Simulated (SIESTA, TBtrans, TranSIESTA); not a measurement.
# Nb chain with two Al atoms in line (relaxed at zero bias, lead layers held): electron transport

Which level of theory is enough for the transmission of Nb chain with two Al atoms in line (relaxed at zero bias, lead layers held)? The current runs along the third cell vector; the first and last atoms are layers of the leads.

Program: SIESTA 5.4.2, TranSIESTA 5.4.2 and TBtrans 5.4.2. Level of theory: PBE, numerical atomic orbitals (DZP), PseudoDojo norm-conserving files converted to PSML; other levels are named step by step, in the first sound run; inputs show where later runs differ. Results are calculated unless marked as measured.

Most raw output is cut from this account.

## (1) Starting point

The cell holds 14 atoms: 12 Nb and 2 Al. Its edges and angles: a = 9.000 Å, b = 9.000 Å, c = 32.998 Å, α = 90.0°, β = 90.0°, γ = 90.0°. Regions: left electrode layer, 4 atoms (4 Nb); scattering region, 6 atoms (4 Nb and 2 Al); right electrode layer, 4 atoms (4 Nb). Vacuum lies along a and b. The structure's axis is c.

## (2) Relaxation with the leads held

Contact distances set the coupling to the leads, so they are relaxed before any transport step; the lead layers are held so that they stay copies of the electrode cell.

Input file RELAX.fdf:

```
SystemLabel RELAX
NumberOfAtoms 14
NumberOfSpecies 2
%block ChemicalSpeciesLabel
  1 41 Nb
  2 13 Al
%endblock ChemicalSpeciesLabel
LatticeConstant 1.0 Ang
%block LatticeVectors
  9.000000 0.000000 0.000000
  0.000000 9.000000 0.000000
  0.000000 0.000000 32.998200
%endblock LatticeVectors
AtomicCoordinatesFormat Ang
%block AtomicCoordinatesAndAtomicSpecies
  4.500000 4.500000 1.175000 1
  4.500000 4.500000 3.525000 1
  4.500000 4.500000 5.875000 1
  4.500000 4.500000 8.225000 1
  4.500000 4.500000 10.575000 1
  4.500000 4.500000 12.925000 1
  4.500000 4.500000 15.299100 2
  4.500000 4.500000 17.699100 2
  4.500000 4.500000 20.073200 1
  4.500000 4.500000 22.423200 1
  4.500000 4.500000 24.773200 1
  4.500000 4.500000 27.123200 1
  4.500000 4.500000 29.473200 1
  4.500000 4.500000 31.823200 1
%endblock AtomicCoordinatesAndAtomicSpecies
XC.Functional GGA
XC.Authors PBE
PAO.BasisSize DZP
PAO.EnergyShift 0.01 Ry
PAO.SplitNorm 0.15
Mesh.Cutoff 300 Ry
ElectronicTemperature 800 K
Spin non-polarized
MaxSCFIterations 100
SCF.MustConverge false
SCF.DM.Tolerance 0.0002
SCF.H.Tolerance 0.002 eV
SCF.Mixer.Method Pulay
SCF.Mixer.Weight 0.1
SCF.Mixer.History 10
WriteMullikenPop 1
%block kgrid.MonkhorstPack
  1 0 0 0.0
  0 1 0 0.0
  0 0 3 0.0
%endblock kgrid.MonkhorstPack
MD.TypeOfRun Broyden
MD.Steps 40
MD.MaxForceTol 0.05 eV/Ang
MD.MaxDispl 0.15 Ang
Geometry.Must.Converge false
WriteForces true
WriteMDXmol true
%block Geometry.Constraints
  atom [1 -- 4]
  atom [11 -- 14]
%endblock Geometry.Constraints
```

On the command line:

```
$ OMP_NUM_THREADS=1 mpirun -n 4 siesta RELAX.fdf > relax.out
```

It took 3.5 min on 4 MPI ranks of Arm Neoverse V2, shared host; peak memory 1.2 GiB.

Step by step:

```csv
step,energy less that of the first step (eV)
1,0.0000
2,-0.6283
3,-0.6525
4,-0.8473
5,-0.8628
6,-0.8607
7,-0.8962
8,-0.9001
```

The atoms that moved most (Å):

```csv
atom,dx,dy,dz,length
Nb9,0.000,0.000,0.173,0.173
Nb6,0.000,0.000,-0.173,0.173
Nb5,0.000,0.000,0.063,0.063
Nb10,0.000,0.000,-0.063,0.063
Al8,0.000,0.000,0.024,0.024
Al7,0.000,0.000,-0.024,0.024
```

The relaxed structure:

```xyz
14
Lattice="9.0000 0.0000 0.0000 0.0000 9.0000 0.0000 0.0000 0.0000 32.9982" Properties=species:S:1:pos:R:3
Nb    4.5000    4.5000    1.1750
Nb    4.5000    4.5000    3.5250
Nb    4.5000    4.5000    5.8750
Nb    4.5000    4.5000    8.2250
Nb    4.5000    4.5000   10.6377
Nb    4.5000    4.5000   12.7515
Al    4.5000    4.5000   15.2749
Al    4.5000    4.5000   17.7233
Nb    4.5000    4.5000   20.2467
Nb    4.5000    4.5000   22.3606
Nb    4.5000    4.5000   24.7732
Nb    4.5000    4.5000   27.1232
Nb    4.5000    4.5000   29.4732
Nb    4.5000    4.5000   31.8232
```

Numbers from this step:

```yaml
free_energy: -20393.7316 eV
fermi_energy: -3.435 eV
orbitals: 254
largest_force_component_on_a_free_atom: 0.009559 eV/Å
geometry_steps: 9
```

The path lists 8 of the run's 9 geometries; the energy of the last one is missing from the table. From the first geometry to the last the energy changes by -0.903 eV.

## (3) The electrode

This step: PBE, numerical atomic orbitals (DZP), PseudoDojo norm-conserving files converted to PSML; periodic bulk run (SIESTA 5.4.2).

System of this step: principal layer of the lead. The cell holds 4 atoms: 4 Nb. Its edges and angles: a = 9.000 Å, b = 9.000 Å, c = 9.400 Å, α = 90.0°, β = 90.0°, γ = 90.0°. Vacuum lies along a and b. The structure's axis is c.

The half-infinite leads enter through self-energies, which come from the Hamiltonian of one bulk principal layer. This run also gives the lead's Fermi level, to which the junction is matched.

Input file ELEC.fdf:

```
SystemLabel ELEC
NumberOfAtoms 4
NumberOfSpecies 2
%block ChemicalSpeciesLabel
  1 41 Nb
  2 13 Al
%endblock ChemicalSpeciesLabel
LatticeConstant 1.0 Ang
%block LatticeVectors
  9.000000 0.000000 0.000000
  0.000000 9.000000 0.000000
  0.000000 0.000000 9.400000
%endblock LatticeVectors
AtomicCoordinatesFormat Ang
%block AtomicCoordinatesAndAtomicSpecies
  4.500000 4.500000 1.175000 1
  4.500000 4.500000 3.525000 1
  4.500000 4.500000 5.875000 1
  4.500000 4.500000 8.225000 1
%endblock AtomicCoordinatesAndAtomicSpecies
XC.Functional GGA
XC.Authors PBE
PAO.BasisSize DZP
PAO.EnergyShift 0.01 Ry
PAO.SplitNorm 0.15
Mesh.Cutoff 300 Ry
ElectronicTemperature 300 K
Spin non-polarized
MaxSCFIterations 200
SCF.MustConverge true
SCF.DM.Tolerance 0.0001
SCF.H.Tolerance 0.001 eV
SCF.Mixer.Method Pulay
SCF.Mixer.Weight 0.1
SCF.Mixer.History 10
WriteMullikenPop 1
%block kgrid.MonkhorstPack
  1 0 0 0.0
  0 1 0 0.0
  0 0 32 0.0
%endblock kgrid.MonkhorstPack
Diag.ParallelOverK true
TS.HS.Save true
TS.DE.Save true
```

On the command line:

```
$ OMP_NUM_THREADS=1 mpirun -n 4 siesta ELEC.fdf > dzp.lead.out
```

Run time: 4.6 s. Hardware: 4 MPI ranks; peak memory 0.79 GiB.

This step gave:

| Quantity | Value |
| --- | --- |
| free energy | -6757.2223 eV |
| Fermi energy | -3.453 eV |
| orbitals | 76 |
| largest coupling past the next principal layer | 0 eV |

SIESTA lists orbital radii in bohr. The longest on the lead's atoms, 7.97 bohr, is 4.22 Å, so two such orbitals overlap up to 8.43 Å; the nearest atoms of layers two apart are 11.75 Å apart. The projectors of the pseudopotentials let the Hamiltonian reach a little farther than the overlap.

The open system couples each principal layer to its neighbours alone. The stored Hamiltonian has no element past the next layer.

## (4) Self-consistent junction, 0 V, case PBE, DZP

This step: PBE, numerical atomic orbitals (DZP), PseudoDojo norm-conserving files converted to PSML; open system by non-equilibrium Green functions (TranSIESTA 5.4.2).

System of this step: Nb chain with two Al atoms in line as built, then relaxed. The cell holds 14 atoms: 12 Nb and 2 Al. Cell: a = 9.000 Å, b = 9.000 Å, c = 32.998 Å, α = 90.0°, β = 90.0°, γ = 90.0°. Regions: left electrode layer, 4 atoms (4 Nb); scattering region, 6 atoms (4 Nb and 2 Al); right electrode layer, 4 atoms (4 Nb). Vacuum lies along a and b. The structure's axis is c.

Now the junction itself. A periodic cycle gives a start, then the density is found from Green functions with open boundaries, summed on a complex contour that starts below the deepest valence shell.

Input file DEV.fdf:

```
SystemLabel DEV
NumberOfAtoms 14
NumberOfSpecies 2
%block ChemicalSpeciesLabel
  1 41 Nb
  2 13 Al
%endblock ChemicalSpeciesLabel
LatticeConstant 1.0 Ang
%block LatticeVectors
  9.000000 0.000000 0.000000
  0.000000 9.000000 0.000000
  0.000000 0.000000 32.998200
%endblock LatticeVectors
AtomicCoordinatesFormat Ang
%block AtomicCoordinatesAndAtomicSpecies
  4.500000 4.500000 1.175000 1
  4.500000 4.500000 3.525000 1
  4.500000 4.500000 5.875000 1
  4.500000 4.500000 8.225000 1
  4.500000 4.500000 10.637653 1
  4.500000 4.500000 12.751543 1
  4.500000 4.500000 15.274944 2
  4.500000 4.500000 17.723259 2
  4.500000 4.500000 20.246667 1
  4.500000 4.500000 22.360551 1
  4.500000 4.500000 24.773200 1
  4.500000 4.500000 27.123200 1
  4.500000 4.500000 29.473200 1
  4.500000 4.500000 31.823200 1
%endblock AtomicCoordinatesAndAtomicSpecies
XC.Functional GGA
XC.Authors PBE
PAO.BasisSize DZP
PAO.EnergyShift 0.01 Ry
PAO.SplitNorm 0.15
Mesh.Cutoff 300 Ry
ElectronicTemperature 300 K
Spin non-polarized
MaxSCFIterations 200
SCF.MustConverge true
SCF.DM.Tolerance 0.002
SCF.H.Tolerance 0.03 eV
TS.SCF.DM.Tolerance 0.0001
TS.SCF.H.Tolerance 2.205e-04 Ry
SCF.Mixer.Method Pulay
SCF.Mixer.Weight 0.1
SCF.Mixer.History 10
WriteMullikenPop 1
%block kgrid.MonkhorstPack
  1 0 0 0.0
  0 1 0 0.0
  0 0 5 0.0
%endblock kgrid.MonkhorstPack
%block TS.Elecs
  Left
  Right
%endblock TS.Elecs
%block TS.Elec.Left
  HS ELEC.TSHS
  DM-init bulk
  chemical-potential Left
  semi-inf-direction -A3
  electrode-position 1
  bulk true
  Eta 0.0001 eV
  Out-of-core true
  tbt.Out-of-core false
%endblock TS.Elec.Left
%block TS.Elec.Right
  HS ELEC.TSHS
  DM-init bulk
  chemical-potential Right
  semi-inf-direction +A3
  electrode-position end -1
  bulk true
  Eta 0.0001 eV
  Out-of-core true
  tbt.Out-of-core false
%endblock TS.Elec.Right
%block TS.ChemPots
  Left
  Right
%endblock TS.ChemPots
%block TS.ChemPot.Left
  mu V/2
  contour.eq
    begin
      C-Left
      T-Left
    end
%endblock TS.ChemPot.Left
%block TS.Contour.C-Left
  part circle
  from -80.0 eV + V/2 to -10 kT + V/2
  points 40
  method g-legendre
%endblock TS.Contour.C-Left
%block TS.Contour.T-Left
  part tail
  from prev to inf
  points 10
  method g-fermi
%endblock TS.Contour.T-Left
%block TS.ChemPot.Right
  mu -V/2
  contour.eq
    begin
      C-Right
      T-Right
    end
%endblock TS.ChemPot.Right
%block TS.Contour.C-Right
  part circle
  from -80.0 eV - V/2 to -10 kT - V/2
  points 40
  method g-legendre
%endblock TS.Contour.C-Right
%block TS.Contour.T-Right
  part tail
  from prev to inf
  points 10
  method g-fermi
%endblock TS.Contour.T-Right
TS.Elecs.Neglect.Principal true
TS.Contours.Eq.Pole 2.5 eV
%block TS.Contours.nEq
  neq
%endblock TS.Contours.nEq
%block TS.Contour.nEq.neq
  part line
  from -|V|/2 - 5 kT to |V|/2 + 5 kT
  delta 0.02 eV
  method mid-rule
%endblock TS.Contour.nEq.neq
SaveElectrostaticPotential true
DM.UseSaveDM true
SolutionMethod transiesta
TS.Voltage 0 eV
TS.SCF.dQ.Converge false
TS.Contours.nEq.Eta 0.005 eV
```

On the command line:

```
$ OMP_NUM_THREADS=1 mpirun -n 4 siesta DEV.fdf > dzp.scf0.out
```

The job ended after 2.2 min (4 MPI ranks; peak memory 1.2 GiB).

This step gave:

* orbitals: 254
* excess charge of the open region: -0.0802 e

The open region is not held to a fixed charge; it ends 0.080 electron under neutrality, which can shift levels. The largest force on an atom between the electrode layers and over 3 Å from them is 0.46 eV/Å.

## (5) Transmission at zero bias, case PBE, DZP

This step: PBE, numerical atomic orbitals (DZP), PseudoDojo norm-conserving files converted to PSML; open system by non-equilibrium Green functions (TBtrans 5.4.2).

With the Hamiltonian fixed, the transmission follows on an energy grid along the real axis; no further self-consistency is needed.

Input file TBT.fdf:

```
TS.Voltage 0 eV
%block TBT.k
  1 0 0 0.0
  0 1 0 0.0
  0 0 1 0.0
%endblock TBT.k
%block TBT.Contour.line
  from -2.0125 eV to 2.0125 eV
  delta 0.025 eV
  method mid-rule
%endblock TBT.Contour.line
TBT.T.Bulk true
TBT.DOS.Gf true
TBT.T.Eig 3
TBT.Elecs.Eta 0.0001 eV
TBT.DOS.A true
TBT.Current.Orb true
%include DEV.fdf
```

On the command line:

```
$ OMP_NUM_THREADS=1 mpirun -n 4 tbtrans TBT.fdf > dzp.tbt0.out
```

Wall time 2.6 s (4 MPI ranks); peak memory 0.19 GiB.

Numbers from this step:

| Quantity | Value |
| --- | --- |
| transmission at the Fermi level | 1.822 |
| open channels of the lead | 5.997 |
| conductance | 1.780 G₀ |
| thermopower | -24.21 μV/K |

One spin. The transmission by energy, zero at the Fermi level:

```csv
energy (eV),transmission
-2.000,0.537
-1.800,0.541
-1.600,0.481
-1.400,0.611
-1.200,0.854
-1.000,1.01
-0.800,0.840
-0.600,0.588
-0.400,0.482
-0.200,0.682
0.000,1.82
0.100,2.20
0.200,1.83
0.400,1.15
0.600,0.949
0.800,0.959
1.000,1.12
1.200,1.47
1.400,2.05
1.525,2.32
1.600,1.95
1.800,0.453
2.000,0.568
```

Mulliken DOS an atom, one spin over height of the atomic layer and energy from the Fermi level.

Ten even steps from '0' (0.07 states/eV) to '9' (2.28 states/eV), each cell a mean:
```
210012
641146
663366
342243
231132
131131
130031
031130
131131
143341
366663
894498
981189
011110
010010
020020
120021
120021
220022
640046
110011
110011
```
Columns: height of the atomic layer (Å) from 10.6 to 22.4 (not evenly spaced); rows upwards: energy from the Fermi level (eV) from -2 to 2.

One spin. The open channels of the lead by energy, zero at the Fermi level:

```csv
energy (eV),open channels of the lead
-2.000,3.00
-1.800,3.00
-1.600,3.00
-1.400,4.00
-1.200,4.00
-1.000,4.00
-0.800,4.00
-0.600,4.00
-0.400,4.00
-0.200,6.00
0.000,6.00
0.200,6.00
0.400,6.00
0.600,6.00
0.800,6.00
1.000,6.00
1.200,6.00
1.400,6.00
1.600,6.00
1.800,5.98
2.000,2.00
```

The density of states, device has structure finer than the step of the table below, so its rows give means over 0.1 eV, whole bins alone (the curve runs from -2 to 2 eV). Peaks (eV: height): -1.52: 10.1, -0.23: 12.9, 1.62: 8.55, 1.93: 5.43.

One spin; device region. The density of states, device by energy, zero at the Fermi level; means over each step:

```csv
energy (eV),"density of states, device (states/eV)"
-1.9,1.87
-1.8,1.84
-1.7,1.95
-1.6,3.07
-1.5,5.57
-1.4,3.04
-1.3,2.73
-1.2,2.62
-1.1,2.56
-1.0,2.48
-0.9,2.32
-0.8,2.13
-0.7,1.95
-0.6,1.83
-0.5,1.79
-0.4,1.85
-0.3,8.77
-0.2,12.5
-0.1,10.6
0.0,9.18
0.1,7.71
0.2,5.77
0.3,4.34
0.4,3.52
0.5,3.06
0.6,2.82
0.7,2.73
0.8,2.74
0.9,2.83
1.0,3.02
1.1,3.30
1.2,3.71
1.3,4.32
1.4,5.30
1.5,6.85
1.6,8.33
1.7,7.24
1.8,4.34
1.9,2.38
```

Table of eigenchannel transmission by energy, zero at the Fermi level:

```csv
energy (eV),channel 1,channel 2,channel 3
-2.000,0.536,4.5e-4,4.5e-4
-1.900,0.536,5.2e-4,5.2e-4
-1.800,0.540,6.2e-4,6.2e-4
-1.700,0.540,7.5e-4,7.5e-4
-1.600,0.479,9.2e-4,9.2e-4
-1.500,0.523,0.00115,0.00115
-1.400,0.607,0.00146,0.00146
-1.300,0.724,0.00189,0.00189
-1.200,0.849,0.00249,0.00249
-1.100,0.957,0.00335,0.00335
-1.000,1.000,0.00459,0.00459
-0.900,0.947,0.00645,0.00645
-0.800,0.822,0.00929,0.00929
-0.700,0.676,0.0138,0.0138
-0.600,0.545,0.0213,0.0213
-0.500,0.443,0.0342,0.0342
-0.400,0.366,0.0581,0.0581
-0.300,0.310,0.105,0.105
-0.200,0.269,0.206,0.206
-0.100,0.427,0.427,0.239
0.000,0.803,0.803,0.217
0.100,0.998,0.998,0.201
0.200,0.821,0.821,0.190
0.300,0.615,0.615,0.183
0.400,0.488,0.488,0.178
0.500,0.419,0.419,0.177
0.600,0.386,0.386,0.178
0.700,0.376,0.376,0.181
0.800,0.386,0.386,0.187
0.900,0.413,0.413,0.195
1.000,0.458,0.458,0.206
1.100,0.524,0.524,0.220
1.200,0.616,0.616,0.238
1.300,0.737,0.737,0.259
1.400,0.885,0.885,0.285
1.500,0.998,0.998,0.316
1.600,0.801,0.801,0.353
1.700,0.396,0.215,0.215
1.800,0.447,0.00330,0.00330
1.900,0.504,7.7e-5,1.8e-9
2.000,0.568,9.1e-5,1.8e-9
```

The conductance is 1.78 G0. The largest eigenchannels at the Fermi level pass 0.80, 0.80 and 0.22. By hand: With G0 = 2e²/h = 77.48 µS, G = 1.78 × 77.48 µS = 138 µS, a resistance of 7.25 kΩ. Mott's formula S = −(π²k²T/3e) d ln T/dE has the factor 7.33 µV/K × eV at 300 K; T(−0.05 eV) = 1.433 and T(+0.05 eV) = 2.122 give a slope of 3.93 per eV and S ≈ -28.8 µV/K, against -24.2 from the full integral. The shot noise follows from the channels: F = ΣT(1 − T)/ΣT = 0.487 / 1.82 = 0.27.

## (6) The junction at zero bias, case periodic cell

This step: PBE, numerical atomic orbitals (DZP), PseudoDojo norm-conserving files converted to PSML; periodic run of the junction (SIESTA 5.4.2).

Changed here: periodic cell. A periodic run needs no contour and no self-energies in its cycle; at zero bias it agrees with the open one where the leads screen well.

Edit DEV.fdf of step 4 so:

```diff
@@ -40,6 +40,4 @@
 SCF.MustConverge true
-SCF.DM.Tolerance 0.002
-SCF.H.Tolerance 0.03 eV
-TS.SCF.DM.Tolerance 0.0001
-TS.SCF.H.Tolerance 2.205e-04 Ry
+SCF.DM.Tolerance 0.0001
+SCF.H.Tolerance 0.001 eV
 SCF.Mixer.Method Pulay
@@ -136,5 +134,3 @@
 DM.UseSaveDM true
-SolutionMethod transiesta
-TS.Voltage 0 eV
-TS.SCF.dQ.Converge false
-TS.Contours.nEq.Eta 0.005 eV
+SolutionMethod diagon
+TS.HS.Save true
```

On the command line:

```
$ OMP_NUM_THREADS=1 mpirun -n 4 siesta DEV.fdf > periodic.scf0.out
```

Wall time 34 s (4 MPI ranks); peak memory 1.3 GiB.

Counted from each run's Fermi level, the end layer's on-site energies lie 0.0021 eV from those of the bulk electrode, a small step on average.

## (7) Transmission at zero bias, case periodic cell

This step: PBE, numerical atomic orbitals (DZP), PseudoDojo norm-conserving files converted to PSML; Hamiltonian of the periodic cell between leads' self-energies (TBtrans 5.4.2).

Edit TBT.fdf of step 5 so:

```diff
@@ -1,2 +1,3 @@
 TS.Voltage 0 eV
+TBT.HS DEV.TSHS
 %block TBT.k
```

On the command line:

```
$ OMP_NUM_THREADS=1 mpirun -n 4 tbtrans TBT.fdf > periodic.tbt0.out
```

It took 2.5 s on 4 MPI ranks; peak memory 0.19 GiB.

One spin. Table of transmission by energy, zero at the Fermi level:

```csv
energy (eV),transmission
-2.000,0.990
-1.900,0.954
-1.800,0.955
-1.700,0.994
-1.600,0.937
-1.500,0.269
-1.400,0.906
-1.350,1.00
-1.300,0.922
-1.200,0.792
-1.100,0.784
-1.000,0.824
-0.900,0.876
-0.800,0.924
-0.700,0.963
-0.600,0.993
-0.500,1.02
-0.400,1.05
-0.300,1.11
-0.200,1.23
-0.100,1.52
0.000,2.21
0.100,2.87
0.200,2.39
0.300,1.79
0.400,1.44
0.500,1.23
0.600,1.11
0.700,1.04
0.800,1.02
0.900,1.05
1.000,1.15
1.100,1.33
1.200,1.61
1.300,1.97
1.400,2.24
1.425,2.26
1.500,2.15
1.600,1.77
1.700,1.35
1.800,0.749
1.900,0.237
2.000,0.240
```

The conductance is 2.21 G0, 24 % over that of the case PBE, DZP. The largest eigenchannels at the Fermi level pass 0.91, 0.65 and 0.65.

## (8) The junction at zero bias, case basis SZ

This step: PBE, numerical atomic orbitals (SZ), PseudoDojo norm-conserving files converted to PSML; open system by non-equilibrium Green functions (TranSIESTA 5.4.2).

Changed here: basis SZ. A smaller basis is cheaper as a rule and a larger one more complete; the conductance shows what that is worth. The electrode was run again at this level first.

Edit DEV.fdf of step 6 so:

```diff
@@ -32,3 +32,3 @@
 XC.Authors PBE
-PAO.BasisSize DZP
+PAO.BasisSize SZ
 PAO.EnergyShift 0.01 Ry
@@ -40,4 +40,6 @@
 SCF.MustConverge true
-SCF.DM.Tolerance 0.0001
-SCF.H.Tolerance 0.001 eV
+SCF.DM.Tolerance 0.002
+SCF.H.Tolerance 0.03 eV
+TS.SCF.DM.Tolerance 0.0001
+TS.SCF.H.Tolerance 2.205e-04 Ry
 SCF.Mixer.Method Pulay
@@ -134,3 +136,5 @@
 DM.UseSaveDM true
-SolutionMethod diagon
-TS.HS.Save true
+SolutionMethod transiesta
+TS.Voltage 0 eV
+TS.SCF.dQ.Converge false
+TS.Contours.nEq.Eta 0.005 eV
```

On the command line:

```
$ OMP_NUM_THREADS=1 mpirun -n 4 siesta DEV.fdf > sz.scf0.out
```

It took 31 s on 4 MPI ranks; peak memory 1.1 GiB.

The open region is not held to a fixed charge; it ends 0.0034 electron under neutrality, which is small.

## (9) T(E) at 0 V, case basis SZ

This step: PBE, numerical atomic orbitals (SZ), PseudoDojo norm-conserving files converted to PSML; open system by non-equilibrium Green functions (TBtrans 5.4.2).

Edit TBT.fdf of step 7 so:

```diff
@@ -1,3 +1,2 @@
 TS.Voltage 0 eV
-TBT.HS DEV.TSHS
 %block TBT.k
```

On the command line:

```
$ OMP_NUM_THREADS=1 mpirun -n 4 tbtrans TBT.fdf > sz.tbt0.out
```

Elapsed: 0.93 s, on 4 MPI ranks; peak memory 0.2 GiB.

One spin. Transmission against energy, zero at the Fermi level:

```csv
energy (eV),transmission
-2.000,0.516
-1.900,0.562
-1.800,0.636
-1.700,0.579
-1.600,0.596
-1.500,0.685
-1.400,0.815
-1.300,0.945
-1.200,1.01
-1.100,0.966
-1.000,0.846
-0.900,0.710
-0.800,0.596
-0.700,0.513
-0.600,0.464
-0.500,0.448
-0.400,0.474
-0.300,0.565
-0.200,0.779
-0.100,1.22
0.000,1.89
0.100,2.23
0.200,1.93
0.300,1.53
0.400,1.24
0.500,1.08
0.600,0.982
0.700,0.936
0.800,0.923
0.900,0.937
1.000,0.974
1.100,1.03
1.200,1.12
1.300,1.22
1.400,1.36
1.500,1.52
1.600,1.72
1.700,1.93
1.800,2.15
1.900,2.34
2.000,2.46
```

The conductance is 1.85 G0, 3.9 % over that of the case PBE, DZP. The largest eigenchannels at the Fermi level pass 0.82, 0.82 and 0.24.

## (10) The junction at zero bias

This step: PBE, numerical atomic orbitals (TZP), PseudoDojo norm-conserving files converted to PSML; open system by non-equilibrium Green functions (TranSIESTA 5.4.2).

Changed here: basis TZP. A smaller basis is cheaper as a rule and a larger one more complete; the conductance shows what that is worth. The electrode was run again at this level first.

Edit DEV.fdf of step 8 so:

```diff
@@ -32,3 +32,3 @@
 XC.Authors PBE
-PAO.BasisSize SZ
+PAO.BasisSize TZP
 PAO.EnergyShift 0.01 Ry
```

On the command line:

```
$ OMP_NUM_THREADS=1 mpirun -n 4 siesta DEV.fdf > tzp.scf0.out
```

Elapsed: 3.9 min, on 4 MPI ranks; peak memory 1.4 GiB.

The run stopped without converging, so none of its numbers is a property of the system.

The cycle did not settle within its cap; gentler mixing or a higher electronic temperature are the usual first tries.

(Continued in part 2 of 2.)

[Logs are printed without paths, hosts, clocks, repeated set-up lines and the standing remarks that a program may print on its own settings, such as how far it seeks lower states.]

[Hosts, paths, dates, database ids (printed as entryN), source tags and the programs' standing remarks are cut or masked in the printed files.]
